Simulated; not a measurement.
**What other settings do to the phonons of LiCuB2O4 (built on the sites of a database entry of LiBO2)**

Aim: a phonon run on LiCuB2O4 (built on the sites of a database entry of LiBO2) at the usual settings, then tests of other inputs against it.

Calculated with an electronic-structure code; DFT LDA, scalar-relativistic, plane waves, PAW.

Most raw output is cut from this account.

The structure was built from a prototype and need not be the compound's stable phase.

### 1. The structure

Symmetry: I-4, No. 82, tetragonal system. The conventional cell has a = 4.181 Å, b = 4.181 Å, c = 6.743 Å, α = 90.00°, β = 90.00°, γ = 90.00°. Nearest to Cu lie 4 O at 2.00 Å. Li has 4 O at 1.98 Å nearest. B has 4 O at 1.48 Å nearest. Nearest to B lie 4 O at 1.48 Å. Nearest to O lie 2 B at 1.48 Å and 1 Li at 1.98 Å and 1 Cu at 2.00 Å. Farther neighbours and most contacts between anions are not listed.

### 2. Modes at Γ

The cell comes from relaxations at this level that are not shown. The zone centre comes first: it holds the modes that light can see, as far as symmetry allows. The response to a homogeneous field gives the Born charges and the dielectric tensor.

File input.yaml:

```yaml
crystal:
  lattice:
    - [-2.0904015491, 2.0904015491, 3.3713245929]
    - [2.0904015491, -2.0904015491, 3.3713245929]
    - [2.0904015491, 2.0904015491, -3.3713245929]
  atoms:
    - { symbol: Cu, position: [0.25, 0.75, 0.5] }
    - { symbol: Li, position: [0.5, 0.5, 0.0] }
    - { symbol: B, position: [0.75, 0.25, 0.5] }
    - { symbol: B, position: [0.0, 0.0, 0.0] }
    - { symbol: O, position: [0.7285844747, 0.6234549978, 0.5984738015] }
    - { symbol: O, position: [0.3765450022, 0.9750188037, 0.1051294769] }
    - { symbol: O, position: [0.8698893268, 0.2714155253, 0.8948705231] }
    - { symbol: O, position: [0.0249811963, 0.1301106732, 0.4015261985] }
kpoints:
  mp_grid: { grid: [8, 8, 8] }
hamiltonian:
  xc: lda
scf:
  occupations: { method: fixed }
output:
  eigenvalues: true
phonons:
  method: dfpt
  dielectric: true
  rigid_motions: translations
```

Command:

```
$ dft run input.yaml --threads 8 --pin off --max-ram 14336MiB --backend cpu --events-out ev --progress --plain --runs-dir out
```

It took 51 s on 8 threads of AMD EPYC 9R45, shared host; peak memory 2.4 GiB; 6 min of CPU time.

Numbers from this step:

* gap on the k-mesh: 2.500 eV
* volume per atom: 7.366 Å³
* sum-rule residual before enforcement: 7.73e-5 eV/Å²
* miss of the charge sum rule: 2.10e-5 e
* point group: -4
* highest optical mode at the zone centre (no LO-TO term): 935.2 cm⁻¹
* lowest optical zone-centre mode: 173.9 cm⁻¹
* mean high-frequency dielectric constant: 3.717
* largest Born charge (third of the trace): 2.655 e
* mean static dielectric constant: 8.317
* top of the zone-centre spectrum with the field: 1134 cm⁻¹

Without the LO-TO term. Patterns of degenerate modes are one choice out of their space. Modes at Γ, with each element's share of the kinetic energy:

```
mode  frequency (cm⁻¹)  symmetry  Cu %  Li %  B %  O %
   1               0.0  acoustic    41     4   14   41
   2               0.0  acoustic    41     4   14   41
   3               0.0  acoustic    41     4   14   41
   4             173.9         B    59     2   10   29
   5             187.6         E    49     4    8   39
   6             187.6         E    49     4    8   39
   7             345.7         B     0    93    1    6
   8             389.3         E     9     5    3   83
   9             389.3         E     9     5    3   83
  10             433.2         E     0    86    1   12
  11             433.2         E     0    86    1   12
  12             506.3         A     0     0    0  100
  13             603.2         A     0     0    0  100
  14             624.0         B     0     0   22   78
  15             658.9         B     0     0   10   89
  16             710.5         E     0     0   31   69
  17             710.5         E     0     0   31   69
  18             853.6         B     0     0   45   55
  19             859.5         E     0     0   56   44
  20             859.5         E     0     0   56   44
  21             928.2         B     0     0   98    2
  22             929.4         E     0     0   87   12
  23             929.4         E     0     0   87   12
  24             935.2         A     0     0    0  100
```

Displacements in mode 4 (173.9 cm⁻¹), the largest set to 1:
```
Cu1  0.00  0.00  1.00
Li2  0.00  0.00 -0.51
B3   0.00  0.00 -0.79
B4   0.00  0.00 -0.64
O5  -0.03  0.04 -0.70
O6  -0.04 -0.03 -0.70
O7   0.04  0.03 -0.70
O8   0.03 -0.04 -0.70
```

Displacements in mode 23 (929.4 cm⁻¹), the largest set to 1:
```
Cu1  0.00 -0.01  0.00
Li2 -0.07 -0.04  0.00
B3  -0.21  1.00  0.00
B4   0.83  0.11  0.00
O5  -0.08 -0.19 -0.04
O6  -0.12 -0.15 -0.07
O7  -0.12 -0.15  0.07
O8  -0.08 -0.19  0.04
```

Before it was imposed, the acoustic sum rule was missed by 7.7e-5 eV/Å² and the charge sum rule by 2.1e-5 e. Small misses are needed for a sound result but don't prove that mesh and cutoff are converged. The lowest optical mode is real, 174 cm⁻¹.

### 3. Response at finite wavevector

Stability and thermal properties need the whole zone. Linear response on a 2×2×2 q mesh gives force constants as far as a supercell of that size would, and the tensors from the zone-centre run are typed in so that the long-range dipole term is interpolated apart.

input.yaml, the sections that differ from step 2:

```yaml
phonons:
  method: dfpt
  qmesh: [2, 2, 2]
  temperatures: { t_max: 1000, t_step: 50 }
  qpath:
    path:
      - [[0.0, 0.0, 0.0], [0.0, 0.0, 0.5], [0.25, 0.25, 0.25], [0.0, 0.5, 0.0], [0.0, 0.0, 0.0], [0.5, 0.5, -0.5], [0.34611658, 0.65388342, -0.34611658]]
      - [[-0.34611658, 0.34611658, 0.34611658], [0.0, 0.0, 0.0]]
      - [[0.0, 0.0, 0.5], [-0.19223316, 0.19223316, 0.5]]
      - [[0.5, 0.5, -0.19223316], [0.5, 0.5, -0.5]]
    npoints: 10
  non_analytic_term:
    high_frequency_dielectric_tensor: [[3.7005, 0.0, 0.0], [0.0, 3.7005, 0.0], [0.0, 0.0, 3.7515]]
    born_effective_charges:
      - { species: Cu, tensor: [[1.0284, 0.0588, 0.0], [-0.0588, 1.0284, 0.0], [0.0, 0.0, 0.8235]] }
      - { species: Li, tensor: [[1.1498, -0.0204, 0.0], [0.0204, 1.1498, 0.0], [0.0, 0.0, 1.1864]] }
      - { species: B, tensor: [[2.6509, -0.1019, 0.0], [0.1019, 2.6509, 0.0], [0.0, 0.0, 2.3763]] }
      - { species: B, tensor: [[2.5398, 0.0847, 0.0], [-0.0847, 2.5398, 0.0], [0.0, 0.0, 2.8854]] }
      - { species: O, tensor: [[-2.1212, 0.1315, -0.5268], [0.1422, -1.5632, -0.1696], [-0.5881, -0.0755, -1.8179]] }
      - { species: O, tensor: [[-1.5632, -0.1422, 0.1696], [-0.1315, -2.1212, -0.5268], [0.0755, -0.5881, -1.8179]] }
      - { species: O, tensor: [[-1.5632, -0.1422, -0.1696], [-0.1315, -2.1212, 0.5268], [-0.0755, 0.5881, -1.8179]] }
      - { species: O, tensor: [[-2.1212, 0.1315, 0.5268], [0.1422, -1.5632, 0.1696], [0.5881, 0.0755, -1.8179]] }
    source: "zone-centre run at this cell"
# crystal, kpoints, hamiltonian, scf, output: as in step 2
```

The job ended after 2.7 min (8 threads; peak memory 1.7 GiB).

This step gave:

- sum-rule residual before enforcement: 7.54e-5 eV/Å²
- lowest frequency on the path: 0 cm⁻¹
- highest frequency on the path or at a solved wavevector: 1134 cm⁻¹
- lowest mode on the q mesh (acoustic modes at Γ apart): 117.8 cm⁻¹

Frequencies (cm⁻¹) solved at each irreducible wavevector; negative means imaginary. Frequencies by wavevector, by row:

```
q in reciprocal lattice units  star  mode 1  mode 2  mode 3  mode 4  mode 22  mode 23  mode 24
                        0 0 0     1       0       0       0   173.9    929.4    929.4    935.2
                     0 0 -0.5     2   128.6   133.1   138.4   238.5    968.2     1033     1049
                     0 -0.5 0     4   117.8   148.3   156.5   188.1    956.1     1008     1103
               -0.5 -0.5 -0.5     1   126.9   126.9   138.8     264     1014     1051     1076
```

Symmetry leaves 4 wavevectors to solve. The lowest mode among them, the acoustic zeros apart, lies at q = (0, -0.5, 0) and is real, 118 cm⁻¹.

### 4. Test: looser force threshold

The change under test: looser force threshold. Small displacements give small forces, which a loose threshold can swamp. Against the base run the input also has finite displacements, to which this key belongs, in place of linear response, in the unit cell, no typed dielectric and Born tensors and a cap on SCF iterations.

input.yaml, the sections that differ from step 3:

```yaml
scf:
  occupations: { method: fixed }
  max_iter: 70
phonons:
  method: fd
  supercell: [1, 1, 1]
  dr2_threshold: 0.0001
  amplitude: 0.002
# crystal, kpoints, hamiltonian, output: as in step 3
```

It took 15 s on 8 threads; peak memory 0.82 GiB.

The run finished. A setting was moved off its sound value on purpose, so it serves as a test and not as the result.

The fault put into the input: a force threshold too loose for the displacement.

### 5. Test: spin polarisation on

The change under test: spin polarisation on. A non-magnetic cell should fall back to the same result. Against the base run the input also has no typed dielectric and Born tensors, no q mesh and Gaussian smearing of 0.05 eV.

input.yaml, as its differences from that of step 4:

```diff
@@ -6,3 +6,3 @@
   atoms:
-    - { symbol: Cu, position: [0.25, 0.75, 0.5] }
+    - { symbol: Cu, position: [0.25, 0.75, 0.5], spin: 1.0 }
     - { symbol: Li, position: [0.5, 0.5, 0.0] }
@@ -19,10 +19,9 @@
 scf:
-  occupations: { method: fixed }
-  max_iter: 70
+  occupations: { method: gaussian, width: 0.05 }
 output:
   eigenvalues: true
+  populations: true
+magnetization:
+  spin_polarized: true
 phonons:
-  method: fd
-  supercell: [1, 1, 1]
-  dr2_threshold: 0.0001
-  amplitude: 0.002
+  method: dfpt
```

The job ended after 70 s (8 threads; peak memory 2.9 GiB; 8.1 min of CPU time).

This step gave:

```yaml
gap_by_spin: 2.500, 2.500 eV
sum_rule_residual_before_enforcement: 4.61e-5 eV/Å²
```

Without the LO-TO term. Patterns of degenerate modes are one choice out of their space. Modes at Γ, with each element's share of the kinetic energy:

```
mode  frequency (cm⁻¹)  symmetry  Cu %  Li %  B %  O %
   1               0.0  acoustic    41     4   14   41
   2               0.0  acoustic    41     4   14   41
   3               0.0  acoustic    41     4   14   41
   4             173.9         B    59     2   10   29
   5             187.6         E    49     4    8   39
   6             187.6         E    49     4    8   39
   7             345.7         B     0    93    1    6
   8             389.3         E     9     5    3   83
   9             389.3         E     9     5    3   83
  10             433.2         E     1    86    1   12
  11             433.2         E     1    86    1   12
  12             506.3         A     0     0    0  100
  13             603.2         A     0     0    0  100
  14             624.0         B     0     0   22   78
  15             658.9         B     0     0   10   89
  16             710.5         E     0     0   31   69
  17             710.5         E     0     0   31   69
  18             853.6         B     0     0   45   55
  19             859.5         E     0     0   56   44
  20             859.5         E     0     0   56   44
  21             928.2         B     0     0   98    2
  22             929.4         E     0     0   87   12
  23             929.4         E     0     0   87   12
  24             935.2         A     0     0    0  100
```

With spin polarisation on the modes at Γ move by less than 0.1 cm⁻¹.

### 6. Outcome

```
highest optical mode at the zone centre (no LO-TO term), base                 : 935 cm⁻¹
lowest optical zone-centre mode, base                                         : 174 cm⁻¹
highest optical mode at the zone centre (no LO-TO term), spin polarisation on : 935 cm⁻¹
lowest optical zone-centre mode, spin polarisation on                         : 174 cm⁻¹
```

**Reading.** Of the tests that ran, the largest move (9.3 cm⁻¹) comes with looser force threshold. With finite displacements and looser force threshold in place of linear response, the modes at Γ move by up to 9.3 cm⁻¹, and the result is not to be trusted. With spin polarisation on the modes at Γ move by less than 0.1 cm⁻¹. The q mesh stands for a supercell only 8.4 Å across, so branches between the solved wavevectors are rough. The program warns that the interpolation holds no quadrupole term, so branches close to Γ can be off in this crystal. The starting cell was built on a prototype and not taken from a measurement, so the phase need not exist. These are harmonic frequencies at zero temperature: anharmonic shifts, linewidths and thermal expansion are left out.

[Logs are printed without paths, hosts, clocks, repeated set-up lines and the standing remarks that a program may print on its own settings, such as how far it seeks lower states.]

[Hosts, paths, dates, database ids (printed as entryN), source tags and the programs' standing remarks are cut or masked in the printed files.]
